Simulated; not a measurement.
# AlAs wire along [111], 24 atoms a period, H-terminated: bands under strain

What gap, if any, does the AlAs wire along [111], 24 atoms a period, H-terminated have, and how does it change under strain?

Main program and level: unnamed code; DFT PBE, plane waves, PAW; relaxation of a wire's period, in the first sound run; inputs show where later runs differ.

### Step 1. Set-up

The cell holds 50 atoms: 12 Al, 12 As and 26 H. Its edges and angles: a = 15.441 Å, b = 16.759 Å, c = 9.925 Å, α = 90.0°, β = 90.0°, γ = 90.0°. Vacuum lies along a and b. The structure's axis is c.

### Step 2. Relaxation of atoms and period

Band widths follow the bond lengths, so the wire is relaxed first. The atoms and the third cell vector are free; the box across stays fixed as vacuum. A Fermi-Dirac smearing is set since the result may be a metal. The pressure printed is a third of the stress's trace over the whole box, vacuum included; only the stress along the axis is relaxed.

Input file input.yaml:

```yaml
crystal:
  lattice:
    - [15.441, 0.0, 0.0]
    - [0.0, 16.759, 0.0]
    - [0.0, 0.0, 9.9246511274]
  atoms:
    - { symbol: Al, position: [0.303212203, 0.640155556, 0.0] }
    - { symbol: Al, position: [0.434412315, 0.430781843, 0.0] }
    - { symbol: Al, position: [0.565612427, 0.640155556, 0.0] }
    - { symbol: As, position: [0.303212203, 0.640155556, 0.25] }
    - { symbol: As, position: [0.434412315, 0.430781843, 0.25] }
    - { symbol: As, position: [0.565612427, 0.640155556, 0.25] }
    - { symbol: As, position: [0.696812539, 0.430781843, 0.25] }
    - { symbol: H, position: [0.565612427, 0.272667304, 0.28060268] }
    - { symbol: H, position: [0.77983175, 0.614525968, 0.28060268] }
    - { symbol: H, position: [0.221250562, 0.596556474, 0.302058925] }
    - { symbol: H, position: [0.303212203, 0.727353719, 0.302058925] }
    - { symbol: H, position: [0.352450674, 0.387182761, 0.302058925] }
    - { symbol: H, position: [0.565612427, 0.727353719, 0.302058925] }
    - { symbol: H, position: [0.77877418, 0.387182761, 0.302058925] }
    - { symbol: Al, position: [0.434412315, 0.570364318, 0.333333333] }
    - { symbol: Al, position: [0.565612427, 0.360990605, 0.333333333] }
    - { symbol: Al, position: [0.696812539, 0.570364318, 0.333333333] }
    - { symbol: As, position: [0.434412315, 0.570364318, 0.583333333] }
    - { symbol: As, position: [0.565612427, 0.360990605, 0.583333333] }
    - { symbol: As, position: [0.696812539, 0.570364318, 0.583333333] }
    - { symbol: H, position: [0.220192993, 0.544734731, 0.613936014] }
    - { symbol: H, position: [0.303212203, 0.41224978, 0.613936014] }
    - { symbol: H, position: [0.351393105, 0.335361018, 0.613936014] }
    - { symbol: H, position: [0.351393105, 0.754108444, 0.613936014] }
    - { symbol: H, position: [0.434412315, 0.202876067, 0.613936014] }
    - { symbol: H, position: [0.517431526, 0.754108444, 0.613936014] }
    - { symbol: H, position: [0.613793328, 0.754108444, 0.613936014] }
    - { symbol: H, position: [0.77983175, 0.754108444, 0.613936014] }
    - { symbol: H, position: [0.647574068, 0.317391523, 0.635392258] }
    - { symbol: H, position: [0.77877418, 0.526765236, 0.635392258] }
    - { symbol: Al, position: [0.303212203, 0.50057308, 0.666666667] }
    - { symbol: Al, position: [0.434412315, 0.291199367, 0.666666667] }
    - { symbol: Al, position: [0.434412315, 0.709946793, 0.666666667] }
    - { symbol: Al, position: [0.565612427, 0.50057308, 0.666666667] }
    - { symbol: Al, position: [0.696812539, 0.709946793, 0.666666667] }
    - { symbol: As, position: [0.303212203, 0.50057308, 0.916666667] }
    - { symbol: As, position: [0.434412315, 0.291199367, 0.916666667] }
    - { symbol: As, position: [0.434412315, 0.709946793, 0.916666667] }
    - { symbol: As, position: [0.565612427, 0.50057308, 0.916666667] }
    - { symbol: As, position: [0.696812539, 0.709946793, 0.916666667] }
    - { symbol: H, position: [0.220192993, 0.684317206, 0.947269347] }
    - { symbol: H, position: [0.696812539, 0.342458542, 0.947269347] }
    - { symbol: H, position: [0.77983175, 0.474943493, 0.947269347] }
    - { symbol: H, position: [0.221250562, 0.456973999, 0.968725591] }
    - { symbol: H, position: [0.352450674, 0.247600286, 0.968725591] }
    - { symbol: H, position: [0.434412315, 0.797144956, 0.968725591] }
    - { symbol: H, position: [0.516373956, 0.247600286, 0.968725591] }
    - { symbol: H, position: [0.696812539, 0.797144956, 0.968725591] }
    - { symbol: H, position: [0.77877418, 0.666347712, 0.968725591] }
    - { symbol: Al, position: [0.696812539, 0.430781843, 0.0] }
kpoints:
  mp_grid: { grid: [1, 1, 9] }
scf:
  occupations: { method: fermi_dirac, width: 0.05 }
hamiltonian:
  xc: pbe
relax:
  cell: { fix: [a, b, alpha, beta, gamma] }
  max_steps: 45
  f_tol: 0.03
```

On the command line:

```console
dft run input.yaml --threads 4 --pin off --max-ram 16384MiB --backend cpu --events-out ev --progress --plain --runs-dir out
```

Numbers of over 12 decimals in the logs are rounded to 6 here.

What it wrote:

```text
Engine: dft, aarch64-unknown-linux-gnu
Pseudopotentials: kind: paw
Pseudopotential: Al, paw, valence charge 3, recommended cutoff 420 eV (normal), Al.paw
Pseudopotential: As, paw, valence charge 15, recommended cutoff 420 eV (normal), As.paw
Pseudopotential: H, paw, valence charge 1, recommended cutoff 420 eV (normal), H.paw
Functional definition: PBE
  parameter kappa = 0.804
  parameter beta = 0.066725
  exchange = pbe_x(kappa = kappa, mu = beta*pi^2/3)
  correlation = pbe_c(beta = beta)
Crystal: 50 atoms, lattice volume = 2568.259 Å³
Basis set: ecut = 420 eV, 50151 PW (Γ), exchange–correlation on 216×240×144 points (8 copies of the dense FFT grid, shifted against one another)
Bands: 171, of which v1, the nominal top of the filled ones, is band 121 counted from 1 (120 counted from 0)
Symmetry: 1 space group operations
Space group: P1 (ITA 1), of the structure as read, at distance tolerance 1.4e-4 Å
k-points: 5 of 9 (time reversal used)
Non-local potential: Al, projectors of the file, l = 0: 2, l = 1: 2, l = 2: 1
Non-local potential: As, projectors of the file, l = 0: 2, l = 1: 2, l = 2: 3, l = 3: 1
Non-local potential: H, projectors of the file, l = 0: 2, l = 1: 1
PAW form: soft (Blöchl's): semilocal exchange-correlation on the pseudo side does not see the compensation charge
PAW one-centre angular grid: Al, 110 points (default); XC on 64 Gauss nodes
PAW one-centre angular grid: As, 590 points (default); XC on 64 Gauss nodes
PAW one-centre angular grid: H, 110 points (default); XC on 64 Gauss nodes
Initial density: superposition of atomic densities (neutral atoms: chi_scale 0, normalization atom), corrected by the library's trained network
Initial wavefunctions: pseudopotential atomic-orbital guess
Functional: x = pbe(κ = 0.804, μ = 0.219515), c = pbe(β = 0.066725)
SCF iter   1: F=—  HF=-65135.686547 eV  |F-HF|=—  |Δ(HF+E_count)|=         —  Δρ=2.84e-3  dr2=6.89e-1  ethr=1.77e-3  ⟨swp⟩=7.0  Hψ=3945  notcnv=0  defer=53
preconditioner: auto → Resta (q_TF=auto, 1.840 Å⁻¹)  ε∞=1.8  [insulator: Δε(μ)=2.518 eV  Ē_g=9.007 eV  σ=0.050 eV  W_gap=1.00  n_scr=272 (ndim 8)  ℏωp=8.1 eV  f_vac=0.635  D(μ)=0.00/eV (n_scr^D=0)  ε∞_Penn≈1.8  vacuum switching on, ρ_ref=5.9e-3 e/Å³]
SCF iter   2: F=—  HF=-65135.481499 eV  |F-HF|=—  |Δ(HF+E_count)|=   2.05e-1  Δρ=1.02e-3  dr2=6.62e-2  ethr=2.85e-4  ⟨swp⟩=3.0  Hψ=1218  notcnv=0  defer=205
SCF iter   3: F=—  HF=-65135.476628 eV  |F-HF|=—  |Δ(HF+E_count)|=   4.87e-3  Δρ=4.76e-4  dr2=1.08e-2  ethr=2.73e-5  ⟨swp⟩=2.6  Hψ=943  notcnv=0  defer=205
SCF iter   4: F=—  HF=-65135.479741 eV  |F-HF|=—  |Δ(HF+E_count)|=   3.11e-3  Δρ=1.97e-4  dr2=1.40e-3  ethr=4.46e-6  ⟨swp⟩=2.0  Hψ=895  notcnv=0  defer=205
SCF iter   5: F=—  HF=-65135.480542 eV  |F-HF|=—  |Δ(HF+E_count)|=   8.01e-4  Δρ=4.56e-5  dr2=1.12e-4  ethr=5.78e-7  ⟨swp⟩=2.0  Hψ=945  notcnv=0  defer=205
SCF iter   6: F=—  HF=-65135.480556 eV  |F-HF|=—  |Δ(HF+E_count)|=   1.43e-5  Δρ=1.46e-5  dr2=8.84e-6  ethr=4.61e-8  ⟨swp⟩=2.0  Hψ=1251  notcnv=0  defer=205
SCF iter   7: F=—  HF=-65135.481279 eV  |F-HF|=—  |Δ(HF+E_count)|=   7.23e-4  Δρ=5.38e-6  dr2=1.05e-6  ethr=3.65e-9  ⟨swp⟩=2.0  Hψ=1460  notcnv=0  defer=205
SCF iter   8: F=—  HF=-65135.481280 eV  |F-HF|=—  |Δ(HF+E_count)|=   1.20e-6  Δρ=1.65e-6  dr2=1.27e-7  ethr=4.35e-10  ⟨swp⟩=2.0  Hψ=980  notcnv=0  defer=205
SCF iter   9: F=-65135.481281 eV  HF=-65135.481281 eV  |F-HF|=4.07e-9  |Δ(HF+E_count)|=   1.01e-7  Δρ=4.74e-7  dr2=9.69e-9  ethr=4.13e-11  ⟨swp⟩=4.0  Hψ=2346  notcnv=0
SCF 1 converged in 9 iterations: F = -65135.481281 eV  dr2 = 9.69e-9
  greatest PAW one-centre occupation: 0.999 electrons in one spin orbital (limit 2), on the As atom at site 39 (counted from 0), in its partial waves of l = 2
relax step   1: F+E_penalty+E_count = -65135.48128051 eV  Δ(F+E_penalty+E_count) = +0.000e0 eV  max|allowed force component| = 8.951e-1 eV/Å  Δτ_max = 0.0000 Å  P = +0.224 GPa  Ω = 2568.259 Å³  fix = [a, b, alpha, beta, gamma]  reactions: a +0.215, b +0.107 GPa; alpha +0.003, beta -0.006, gamma +0.097 GPa/rad  (9 SCF iters, dr2 threshold 1.00e-7 eV, accepted)
Crystal: 50 atoms, lattice volume = 2578.234 Å³
Basis set: ecut = 420 eV, 50355 PW (Γ), exchange–correlation on 216×240×144 points (8 copies of the dense FFT grid, shifted against one another)
Initial density: handed on by an earlier stage of this run
Initial wavefunctions: those handed on with the density
iter 1 solved again at ethr=3.81e-4 eV; its pass at ethr=3.10e-3 eV (dr2=9.23e-1 eV) is discarded
SCF iter   1: F=—  HF=-65137.420259 eV  |F-HF|=—  |Δ(HF+E_count)|=         —  Δρ=6.18e-3  dr2=9.30e-1  ethr=3.81e-4  ⟨swp⟩=7.4  Hψ=3914  notcnv=0  defer=3
preconditioner: auto → Resta (q_TF=auto, 1.839 Å⁻¹)  ε∞=1.8  [insulator: Δε(μ)=2.534 eV  Ē_g=9.052 eV  σ=0.050 eV  W_gap=1.00  n_scr=272 (ndim 8)  ℏωp=8.1 eV  f_vac=0.635  D(μ)=0.00/eV (n_scr^D=0)  ε∞_Penn≈1.8  vacuum switching on, ρ_ref=5.9e-3 e/Å³]
SCF iter   2: F=—  HF=-65137.208740 eV  |F-HF|=—  |Δ(HF+E_count)|=   2.12e-1  Δρ=2.90e-3  dr2=1.69e-1  ethr=3.81e-4  ⟨swp⟩=3.4  Hψ=1336  notcnv=0  defer=123
SCF iter   3: F=—  HF=-65137.183909 eV  |F-HF|=—  |Δ(HF+E_count)|=   2.48e-2  Δρ=6.27e-4  dr2=2.49e-2  ethr=6.98e-5  ⟨swp⟩=2.6  Hψ=1153  notcnv=0  defer=123
SCF iter   4: F=—  HF=-65137.179292 eV  |F-HF|=—  |Δ(HF+E_count)|=   4.62e-3  Δρ=1.80e-4  dr2=1.29e-3  ethr=1.03e-5  ⟨swp⟩=2.0  Hψ=1018  notcnv=0  defer=123
SCF iter   5: F=—  HF=-65137.179713 eV  |F-HF|=—  |Δ(HF+E_count)|=   4.22e-4  Δρ=4.94e-5  dr2=7.83e-5  ethr=5.31e-7  ⟨swp⟩=2.0  Hψ=1293  notcnv=0  defer=123
SCF iter   6: F=—  HF=-65137.179748 eV  |F-HF|=—  |Δ(HF+E_count)|=   3.43e-5  Δρ=1.54e-5  dr2=1.29e-5  ethr=3.23e-8  ⟨swp⟩=2.0  Hψ=1245  notcnv=0  defer=123
SCF iter   7: F=-65137.179750 eV  HF=-65137.179750 eV  |F-HF|=6.89e-7  |Δ(HF+E_count)|=   2.20e-6  Δρ=4.79e-6  dr2=8.31e-7  ethr=2.07e-9  ⟨swp⟩=4.0  Hψ=2375  notcnv=0
SCF 2 converged in 7 iterations: F = -65137.179750 eV  dr2 = 8.31e-7
  greatest PAW one-centre occupation: 0.999 electrons in one spin orbital (limit 2), on the As atom at site 3 (counted from 0), in its partial waves of l = 2
relax step   2: F+E_penalty+E_count = -65137.17975046 eV  Δ(F+E_penalty+E_count) = -1.698e0 eV  max|allowed force component| = 5.025e-1 eV/Å  Δτ_max = 0.1949 Å  P = +0.147 GPa  Ω = 2578.234 Å³  energy of the carried Pulay correction = -1.615e-3 eV  fix = [a, b, alpha, beta, gamma]  reactions: a +0.214, b +0.138 GPa; alpha +0.001, beta -0.001, gamma +0.067 GPa/rad  (7 SCF iters, dr2 threshold 5.00e-6 eV, accepted)
Crystal: 50 atoms, lattice volume = 2580.106 Å³
[...]
SCF converged after 5 iterations
Free energy (F): -65138.249422 eV
Harris-Foulkes:  -65138.249422 eV  (|F-HF|=2.58e-7)
Internal energy: -65138.249422 eV  (E = F + TS)
E sigma→0 (E₀):  -65138.249422 eV
Fermi energy:    -1.667650 eV
--- Per-component energies (eV) ---
  E_band       = -5364.057275
  E_kinetic    = 1840.530845
  E_local      = -85114.951641  (includes V_loc(G=0)·N_el)
  E_nonlocal   = -7874.857202
  E_hartree    = 42325.879742
  E_xc         = -1642.825849
  E_vxc        = -1574.787545  (∫ρ·V_xc dr)
  E_paw        = -27654.189041  (= ΣΔE_a)
  E_vpaw       = 2708.276832  (= ΣTr[D̂ρ^β])
  E_aug_tail   = -0.030524  (compensation charges beyond the density's cutoff)
  E_ewald      = 12982.194247
  E_smearing   = -0.000000  (= −TS)
  E_closure    = -0.000000  (closes the sum)
  Σ components = -65138.249422   (vs F -65138.249422, Δ=0.00e0)
--- Forces (eV/Å), atoms counted from 1 ---
  atom   1  Al     0.00389450    -0.00203554    -0.00328805
  atom   2  Al    -0.00078946     0.00245159     0.00170655
  atom   3  Al    -0.00285688    -0.00021633     0.00164115
  atom   4  As     0.00271259    -0.00147166     0.00901932
  atom   5  As    -0.00681602    -0.00945714     0.00602209
  atom   6  As     0.00500671     0.01044116     0.00633163
  atom   7  As     0.00137969    -0.00072030     0.00962346
  atom   8  H      0.00034875    -0.00023348     0.00228132
  atom   9  H      0.00045459    -0.00023147     0.00222859
  atom  10  H     -0.00136998     0.00107740    -0.00073033
  atom  11  H     -0.00143321     0.00085503    -0.00059050
  atom  12  H      0.00003562    -0.00283370    -0.00193084
  atom  13  H      0.00264020     0.00146316    -0.00196836
  atom  14  H      0.00135875    -0.00085548    -0.00251682
  atom  15  Al    -0.00403487     0.00236905    -0.00494869
  atom  16  Al     0.00051852     0.00527552    -0.01096483
  atom  17  Al    -0.00440428    -0.00340238    -0.01107487
  atom  18  As    -0.00461368     0.00310156    -0.00106507
  atom  19  As    -0.01190287     0.00201813     0.00042008
  atom  20  As    -0.00740159     0.00906607     0.00061445
  atom  21  H      0.00953069    -0.00636998     0.00329987
  atom  22  H     -0.00570416     0.00989241     0.00254865
  atom  23  H     -0.00452424     0.00102097    -0.00758131
  atom  24  H      0.01019444    -0.00494886     0.00319034
  atom  25  H      0.00287669    -0.00163349    -0.00102313
  atom  26  H     -0.01141010     0.00009182     0.00247973
  atom  27  H     -0.00240189     0.00221078    -0.00695830
  atom  28  H      0.00174378    -0.00164797    -0.00131697
  atom  29  H      0.01663648    -0.00545910     0.00258883
  atom  30  H      0.01260180    -0.01115061     0.00248583
  atom  31  Al     0.00308114    -0.00336176    -0.00729765
  atom  32  Al    -0.00420597    -0.00040366     0.00259631
  atom  33  Al     0.00472216    -0.00137795    -0.00743984
  atom  34  Al     0.00001189    -0.00001385     0.00532998
  atom  35  Al    -0.00053336     0.00371873     0.00220479
  atom  36  As    -0.00728959    -0.00029399     0.00306107
  atom  37  As    -0.00850983    -0.01140317     0.01927602
  atom  38  As    -0.00341037     0.00625274     0.00341171
  atom  39  As     0.01073591    -0.00609260    -0.00784287
  atom  40  As     0.00530000     0.01190277     0.01816675
  atom  41  H      0.00007920     0.00018715     0.00113027
  atom  42  H     -0.00015866     0.00023148    -0.00098374
  atom  43  H     -0.00019016    -0.00029842    -0.00109830
  atom  44  H      0.00114372     0.00018536    -0.00112094
  atom  45  H      0.01543857     0.00845897    -0.01076423
  atom  46  H      0.00065352    -0.00094356    -0.00116982
  atom  47  H     -0.00701192     0.00484851    -0.00418415
  atom  48  H      0.00050959    -0.01627156    -0.01016167
  atom  49  H     -0.00692085     0.00300877    -0.00358262
  atom  50  Al    -0.00572364     0.00300202    -0.00004978
  max |Σ_I F_I| component: 8.08e-6 eV/Å
--- Stress (GPa, compression-positive) ---
       -0.002338       0.000678      -0.001330
        0.000674      -0.000195       0.001077
       -0.001332       0.001078       0.005163
  P = ⅓ Tr σ = 0.0009 GPa (0.009 kbar)
--- Relaxed structure (18 steps of the walk, 17 accepted, 1 SCFs on fresh bases) ---
  F+E_penalty+E_count = -65138.24942192 eV   max|allowed force component| = 1.928e-2 eV/Å   (the final SCF, on the basis selected at the relaxed cell)
  cell:  # Å, volume = 2569.8406 Å³
    - [15.441, 0, 0]
    - [0, 16.759, 0]
    - [0, 0, 9.930764]
  atoms:
    - { symbol: Al, position: [0.284111, 0.651189, -0.012226] }
    - { symbol: Al, position: [0.424349, 0.441123, -0.00271595] }
    - { symbol: Al, position: [0.551871, 0.643112, -0.002733] }
    - { symbol: As, position: [0.302153, 0.641414, 0.240095] }
    - { symbol: As, position: [0.433855, 0.438101, 0.247434] }
    - { symbol: As, position: [0.559250, 0.636800, 0.247435] }
    - { symbol: As, position: [0.681388, 0.438260, 0.238386] }
    - { symbol: H, position: [0.555990, 0.268742, 0.277071] }
    - { symbol: H, position: [0.779469, 0.622316, 0.276797] }
    - { symbol: H, position: [0.220881, 0.606323, 0.302308] }
    - { symbol: H, position: [0.294844, 0.723818, 0.302372] }
    - { symbol: H, position: [0.352158, 0.397445, 0.298411] }
    - { symbol: H, position: [0.557329, 0.722257, 0.298739] }
    - { symbol: H, position: [0.760983, 0.395582, 0.293141] }
    - { symbol: Al, position: [0.429287, 0.573471, 0.348324] }
    - { symbol: Al, position: [0.560582, 0.357913, 0.332747] }
    - { symbol: Al, position: [0.697502, 0.574785, 0.332653] }
    - { symbol: As, position: [0.420710, 0.577944, 0.592347] }
    - { symbol: As, position: [0.555108, 0.367696, 0.582646] }
    - { symbol: As, position: [0.685553, 0.574713, 0.582543] }
    - { symbol: H, position: [0.204357, 0.535008, 0.593463] }
    - { symbol: H, position: [0.314195, 0.403472, 0.622902] }
    - { symbol: H, position: [0.380621, 0.244260, 0.594042] }
    - { symbol: H, position: [0.351388, 0.771431, 0.594957] }
    - { symbol: H, position: [0.534354, 0.179344, 0.700353] }
    - { symbol: H, position: [0.530435, 0.750855, 0.620769] }
    - { symbol: H, position: [0.713557, 0.775607, 0.593112] }
    - { symbol: H, position: [0.852346, 0.685828, 0.698294] }
    - { symbol: H, position: [0.647702, 0.344756, 0.617985] }
    - { symbol: H, position: [0.753196, 0.512212, 0.618441] }
    - { symbol: Al, position: [0.290583, 0.495069, 0.651819] }
    - { symbol: Al, position: [0.469421, 0.251640, 0.674410] }
    - { symbol: Al, position: [0.433037, 0.723316, 0.651713] }
    - { symbol: Al, position: [0.551872, 0.507873, 0.666840] }
    - { symbol: Al, position: [0.751824, 0.701402, 0.673412] }
    - { symbol: As, position: [0.296641, 0.511699, 0.905805] }
    - { symbol: As, position: [0.427390, 0.301115, 0.910069] }
    - { symbol: As, position: [0.421904, 0.710134, 0.905854] }
    - { symbol: As, position: [0.557751, 0.504786, 0.916801] }
    - { symbol: As, position: [0.685140, 0.710217, 0.909700] }
    - { symbol: H, position: [0.197761, 0.697648, 0.950292] }
    - { symbol: H, position: [0.682146, 0.340862, 0.937064] }
    - { symbol: H, position: [0.773952, 0.484927, 0.936896] }
    - { symbol: H, position: [0.219493, 0.468323, 0.967116] }
    - { symbol: H, position: [0.342261, 0.263838, 0.954214] }
    - { symbol: H, position: [0.424458, 0.793418, 0.966989] }
    - { symbol: H, position: [0.484089, 0.259424, 1.013346] }
    - { symbol: H, position: [0.678134, 0.796744, 0.954159] }
    - { symbol: H, position: [0.752810, 0.685381, 1.012443] }
    - { symbol: Al, position: [0.694171, 0.431239, -0.014432] }
```

The job ended after 19 min (4 threads of Arm Neoverse V1, shared host; peak memory 7.3 GiB).

The steps of the relaxation:

| step | energy less that of the first step (eV) | largest force component (eV/Å) | pressure (GPa) | volume (Å³) |
| --- | --- | --- | --- | --- |
| 1 | 0.0000 | 0.8951 | 0.22 | 2568.26 |
| 2 | -1.6985 | 0.5025 | 0.15 | 2578.23 |
| 3 | -2.2495 | 0.1916 | 0.04 | 2580.11 |
| 4 | -2.4784 | 0.2187 | -0.03 | 2577.08 |
| 5 | -2.5812 | 0.1352 | -0.01 | 2574.71 |
| 6 | -2.6464 | 0.1229 | 0.01 | 2570.15 |
| 7 | -2.6916 | 0.0403 | 0.00 | 2570.70 |
| 8 | -2.7165 | 0.1063 | -0.03 | 2571.19 |
| 9 | -2.7138 | 0.4425 | 0.03 | 2572.04 |
| 10 | -2.7295 | 0.0322 | -0.01 | 2571.17 |
| 11 | -2.7387 | 0.0544 | -0.01 | 2571.15 |
| 12 | -2.7481 | 0.0692 | -0.03 | 2570.97 |
| 13 | -2.7516 | 0.1188 | -0.05 | 2571.27 |
| 14 | -2.7589 | 0.0572 | -0.02 | 2571.07 |
| 15 | -2.7629 | 0.0185 | 0.00 | 2570.27 |
| 16 | -2.7656 | 0.0437 | -0.02 | 2569.58 |
| 17 | -2.7674 | 0.0257 | 0.00 | 2569.60 |
| 18 | -2.7679 | 0.0193 | 0.00 | 2569.84 |
| 19* | -2.7681 | 0.0193 | 0.00 | 2569.84 |

Relaxation steps marked * repeat the geometry before them on a plane-wave basis chosen anew for their cell, so energy and pressure can jump there. Relaxation step 9 was tried and not accepted.

| cell as run | before | after | change |
| --- | --- | --- | --- |
| c (Å) | 9.925 | 9.931 | +0.1 % |

The atoms that moved most (Å, along periodic axes as changes of fractional coordinates times the final cell, across vacuum about the mean position):

| atom | dx | dy | dz | length |
| --- | --- | --- | --- | --- |
| H25 | 1.543 | -0.394 | 0.858 | 1.809 |
| H28 | 1.120 | -1.144 | 0.838 | 1.807 |
| H23 | 0.451 | -1.527 | -0.198 | 1.604 |
| H27 | 1.540 | 0.360 | -0.207 | 1.595 |
| Al35 | 0.849 | -0.143 | 0.067 | 0.864 |
| Al32 | 0.541 | -0.663 | 0.077 | 0.859 |
| H47 | -0.499 | 0.198 | 0.443 | 0.696 |
| H49 | -0.401 | 0.319 | 0.434 | 0.672 |

Numbers from this step:

| Quantity | Value |
| --- | --- |
| cell length along the wire | 9.931 Å |

The cell's length comes to 9.931 Å with spin left out.

[end of part 1 of 3]

[Logs are printed without paths, hosts, clocks, repeated set-up lines and the standing remarks that a program may print on its own settings, such as how far it seeks lower states.]

[Hosts, paths, dates, database ids (printed as entryN), source tags and the programs' standing remarks are cut or masked in the printed files.]
